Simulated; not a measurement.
## Ionisation potential and electron affinity of HfSeS (1T monolayer (Janus))

Wanted: ionisation potential and electron affinity of HfSeS (1T monolayer (Janus)) from density functionals and G0W0.

Program: an electronic-structure code. Level of theory: density functionals and G0W0, plane waves, PAW, Coulomb interaction cut off across the vacuum. Results are calculated unless marked as measured.

This is a report of a sequence of runs, with most program output left out.

## Step 1: The starting structure

The cell holds 3 atoms: 1 Hf, 1 S and 1 Se. Its edges and angles: a = 3.718 Å, b = 3.718 Å, c = 29.200 Å, α = 90.0°, β = 90.0°, γ = 120.0°. Vacuum lies along c.

Coordinates:

```cif
data_structure
_symmetry_space_group_name_H-M 'P 1'
_symmetry_Int_Tables_number 1
_cell_length_a 3.7179
_cell_length_b 3.7179
_cell_length_c 29.2000
_cell_angle_alpha 90.000
_cell_angle_beta 90.000
_cell_angle_gamma 120.000
_cell_volume 349.56
loop_
_atom_site_label
_atom_site_type_symbol
_atom_site_fract_x
_atom_site_fract_y
_atom_site_fract_z
_atom_site_occupancy
Hf1 Hf 0.00000 0.00000 0.50403 1
S2 S 0.33333 0.66667 0.55154 1
Se3 Se 0.66667 0.33333 0.44846 1
```

The structure was relaxed with PBE. The runs that relaxed it are not among those shown. Spin-orbit coupling is left out unless a step names it. The Coulomb interaction is cut off across the vacuum.

## Step 2: PBE, 6×6×1 mesh

The cheap functional maps the bands first; the places of the edges decide which points the dearer methods must see.

This step: DFT, PBE, plane waves, PAW; PAW set soft_1.

input.yaml reads:

```yaml
crystal:
  lattice:
    - [3.7179336026, 0.0, 0.0]
    - [-1.8589668013, 3.2198249494, 0.0]
    - [0.0, 0.0, 29.2]
  atoms:
    - { symbol: Hf, position: [0.0, 0.0, 0.5040334804] }
    - { symbol: S, position: [0.3333333333, 0.6666666667, 0.5515380749] }
    - { symbol: Se, position: [0.6666666667, 0.3333333333, 0.4484619251] }
  periodic: [true, true, false]
kpoints:
  mp_grid: { grid: [6, 6, 1] }
  band_path:
    path:
      - [0, 0, 0]
      - [0.5, 0, 0]
      - [0.3333333333333, 0.3333333333333, 0]
      - [0, 0, 0]
    npoints: 10
hamiltonian:
  xc: pbe
  pseudopotentials: { kind: paw, paw: { folder: soft_1 } }
scf:
  occupations: { method: fermi_dirac, width: 0.02 }
  n_extra_bands: 5
output:
  eigenvalues: true
  write_density: true
  write_potential: true
  elf: true
  volumetric_format: npy
```

Run with:

```console
$ dft run input.yaml --threads 4 --pin off --max-ram 17510MiB --backend cpu --events-out ev --progress --plain --runs-dir out
```

The job ended after 5 s (4 threads of Arm Neoverse V2, shared host; peak memory 0.64 GiB).

Numbers from this step:

```
filled bands                    : 24
gap                             : 0.8535 eV
valence top at                  : Γ
conduction bottom at            : M
least direct gap                : 1.620 eV
cell height                     : 29.2 Å
thickness between outer atoms   : 3.010 Å
ionisation potential (top face) : 5.797 eV
electron affinity (top face)    : 4.944 eV
```

The gap is indirect, with the least direct gap 0.77 eV higher.

Table of planar mean of the electrostatic potential energy by height above the sheet's middle:

```tsv
height above the sheet's middle (Å)	planar mean of the electrostatic potential energy (eV)
-8	0.0162
-7	0.0162
-6	0.0161
-5	0.0151
-4	-0.00696
-3	-0.464
-2	-6.26
-1	-9.44
0	-14.2
1	-12.7
2	-7.38
3	-0.371
4	-0.0314
5	-0.0169
6	-0.0162
7	-0.0162
8	-0.0162
```

## Step 3: HSE06, 6×6×1 mesh

HSE06 mixes in a quarter of exact exchange at short range. Exchange couples all pairs of k points, which makes a full band path dear, so levels are read on the mesh and at chosen points.

This step: DFT, HSE06, plane waves, PAW; PAW set soft_1.

input.yaml reads:

```yaml
crystal:
  lattice:
    - [3.7179336026, 0.0, 0.0]
    - [-1.8589668013, 3.2198249494, 0.0]
    - [0.0, 0.0, 29.2]
  atoms:
    - { symbol: Hf, position: [0.0, 0.0, 0.5040334804] }
    - { symbol: S, position: [0.3333333333, 0.6666666667, 0.5515380749] }
    - { symbol: Se, position: [0.6666666667, 0.3333333333, 0.4484619251] }
  periodic: [true, true, false]
kpoints:
  mp_grid: { grid: [6, 6, 1] }
  band_path:
    path: [[0.0, 0.0, 0.0], [0.5, 0.0, 0.0], [0.3333333333, 0.3333333333, 0.0]]
    npoints: 1
hamiltonian:
  xc: hse06
  pseudopotentials: { kind: paw, paw: { folder: soft_1 } }
scf:
  occupations: { method: fixed }
  n_extra_bands: 5
  convergence: { dr2_threshold: 1.0e-10 }
output:
  eigenvalues: true
```

Wall time 68 s (4 threads); peak memory 5.1 GiB; 4.2 min of CPU time.

This step gave:

| Property | Result |
| --- | --- |
| gap | 1.600 eV |
| valence top at | Γ |
| conduction bottom at | M |
| least direct gap | 2.482 eV |
| cell height | 29.2 Å |
| thickness between outer atoms | 3.010 Å |
| ionisation potential (top face) | 6.346 eV |
| electron affinity (top face) | 4.745 eV |
| exact-exchange fraction | 0.25 |

The gap stands +0.75 eV against PBE.

## Step 4: PBE0, 6×6×1 mesh

PBE0 keeps its quarter of exact exchange at all distances, which suits crystals with ε∞ near 4 best.

This step: DFT, PBE0, plane waves, PAW; PAW set soft_1.

Changes to input.yaml since step 3:

```diff
@@ -16,3 +16,3 @@
 hamiltonian:
-  xc: hse06
+  xc: pbe0
   pseudopotentials: { kind: paw, paw: { folder: soft_1 } }
@@ -21,3 +21,2 @@
   n_extra_bands: 5
-  convergence: { dr2_threshold: 1.0e-10 }
 output:
```

Wall time 73 s (4 threads); peak memory 5.1 GiB.

Numbers from this step:

```
gap                             : 2.266 eV
valence top at                  : Γ
conduction bottom at            : M
least direct gap                : 3.151 eV
ionisation potential (top face) : 6.676 eV
electron affinity (top face)    : 4.410 eV
```

The gap stands +1.41 eV against PBE.

## Step 5: G0W0@PBE, 135 bands, 6×6×1 mesh

Now the one-shot GW correction: screening in the RPA, then the self-energy of the levels asked for. This step takes PAW set soft_1 files.

This step: G0W0 on PBE, plane waves, PAW; PAW set soft_1.

Changes to input.yaml since step 4:

```diff
@@ -12,7 +12,4 @@
   mp_grid: { grid: [6, 6, 1] }
-  band_path:
-    path: [[0.0, 0.0, 0.0], [0.5, 0.0, 0.0], [0.3333333333, 0.3333333333, 0.0]]
-    npoints: 1
 hamiltonian:
-  xc: pbe0
+  xc: pbe
   pseudopotentials: { kind: paw, paw: { folder: soft_1 } }
@@ -20,4 +17,7 @@
   occupations: { method: fixed }
-  n_extra_bands: 5
-output:
-  eigenvalues: true
+gw:
+  n_empty_bands: 111
+  ecut_chi: 27.0
+  qp_bands: [v2, c2]
+  qp_kpoints: band_edges
+  screening: { model: contour_deformation }
```

The job ended after 28 s (4 threads; peak memory 1.2 GiB).

Numbers from this step:

```yaml
bands_summed: 135
plane_waves_in_the_screening_matrix: 127
g0w0_gap_on_the_mesh: 1.762 eV
k_of_the_valence_top: 0, 0, 0
k_of_the_conduction_bottom: 0, -0.5, 0
starting_gap_on_the_mesh: 0.8536 eV
least_direct_g0w0_gap_on_the_computed_points: 2.663 eV
```

The gap on the mesh goes from 0.85 eV to 1.76 eV, a correction of +0.91 eV. Between the two edge states, bare exchange in place of the xc potential would open the gap by 6.27 eV, and correlation takes back 5.36 eV.

## Step 6: G0W0@PBE, 338 bands, 6×6×1 mesh

Bands and screening cutoff are moved together, since each hides the error of the other.

Changes to input.yaml since step 5:

```diff
@@ -18,4 +18,4 @@
 gw:
-  n_empty_bands: 111
-  ecut_chi: 27.0
+  n_empty_bands: 314
+  ecut_chi: 54.0
   qp_bands: [v2, c2]
```

Elapsed: 2.3 min, on 4 threads; peak memory 3.1 GiB; 8.7 min of CPU time.

This step gave:

```
bands summed                                 : 338
plane waves in the screening matrix          : 299
G0W0 gap on the mesh                         : 1.794 eV
k of the valence top                         : 0, 0, 0
k of the conduction bottom                   : 0, -0.5, 0
starting gap on the mesh                     : 0.8536 eV
least direct G0W0 gap on the computed points : 2.666 eV
```

Against the run with 6×6×1 mesh, 111 empty bands, screening to 27 eV, PAW set soft_1 files, the gap moves by +0.03 eV.

## Step 7: G0W0@PBE, 701 bands, 6×6×1 mesh

Changes to input.yaml since step 6:

```diff
@@ -17,5 +17,6 @@
   occupations: { method: fixed }
+  convergence: { dr2_threshold: 1.0e-10 }
 gw:
-  n_empty_bands: 314
-  ecut_chi: 54.0
+  n_empty_bands: 677
+  ecut_chi: 90.0
   qp_bands: [v2, c2]
```

The job ended after 12 min (4 threads; peak memory 8.4 GiB; 48 min of CPU time).

This step gave:

* bands summed: 701
* plane waves in the screening matrix: 651
* G0W0 gap on the mesh: 1.892 eV
* k of the valence top: 0, 0, 0
* k of the conduction bottom: 0, -0.5, 0
* starting gap on the mesh: 0.8536 eV
* least direct G0W0 gap on the computed points: 2.755 eV

Against the run with 6×6×1 mesh, 314 empty bands, screening to 54 eV, PAW set soft_1 files, the gap moves by +0.10 eV.

## Step 8: Edges on one scale

Energies in eV below the vacuum level of the top face. Times are wall times on 4 threads of Arm Neoverse V2, shared host, good to a factor of about two.

```tsv
level	mesh	ionisation potential	electron affinity	difference	time
PBE	6×6×1	5.80	4.94	0.85	5 s
HSE06	6×6×1	6.35	4.75	1.60	68 s
PBE0	6×6×1	6.68	4.41	2.27	73 s
G0W0@PBE, 135 bands	6×6×1	5.80	4.04	1.76	28 s
G0W0@PBE, 338 bands	6×6×1	6.11	4.32	1.79	2.3 min
G0W0@PBE, 701 bands	6×6×1	6.36	4.47	1.89	12 min
```

## Step 9: What came out

| Item | Value |
| --- | --- |
| PBE | IP 5.80 eV, EA 4.94 eV |
| HSE06 | IP 6.35 eV, EA 4.75 eV |
| PBE0 | IP 6.68 eV, EA 4.41 eV |
| G0W0@PBE, 701 bands (short of the band limit) | IP 6.36 eV, EA 4.47 eV |
| estimated G0W0 limit | IP 6.59 eV, EA 4.61 eV |
| known limits | not at the basis limit; coarse mesh for a sheet; no spin-orbit coupling |

In words: From 135 to 701 bands the ionisation potential grows by +0.56 eV while the gap changes by +0.13 eV. A line in one over the bands estimates limits of 6.59 eV and 4.61 eV; the pair below gives 6.32 eV for the first, so the estimate is still climbing and is likely low. Against PBE, G0W0 at that limit moves the valence edge by −0.80 eV and the conduction edge by +0.33 eV. Absolute G0W0 levels, the valence edge above all, usually converge more slowly with bands than the gap, and all values hold for this one mesh. The mesh in the plane is coarse for a sheet; gap and any exciton binding can still move on denser ones. The many-body steps are scalar-relativistic: spin-orbit coupling is not in them.

[Paths, hosts, dates, memory and timing lines, banners, echoed tables and standing remarks are left out of the program output.]

[Logs are printed without paths, hosts, clocks, repeated set-up lines and the standing remarks that a program may print on its own settings, such as how far it seeks lower states.]

[Runs of the session that timed out or met a known fault of the program may be left out.]

[Cells called generated may have been cut or substituted from an entry of the Crystallography Open Database or the Materials Project.]

[Hosts, paths, dates, database ids (printed as entryN), source tags and the programs' standing remarks are cut or masked in the printed files.]
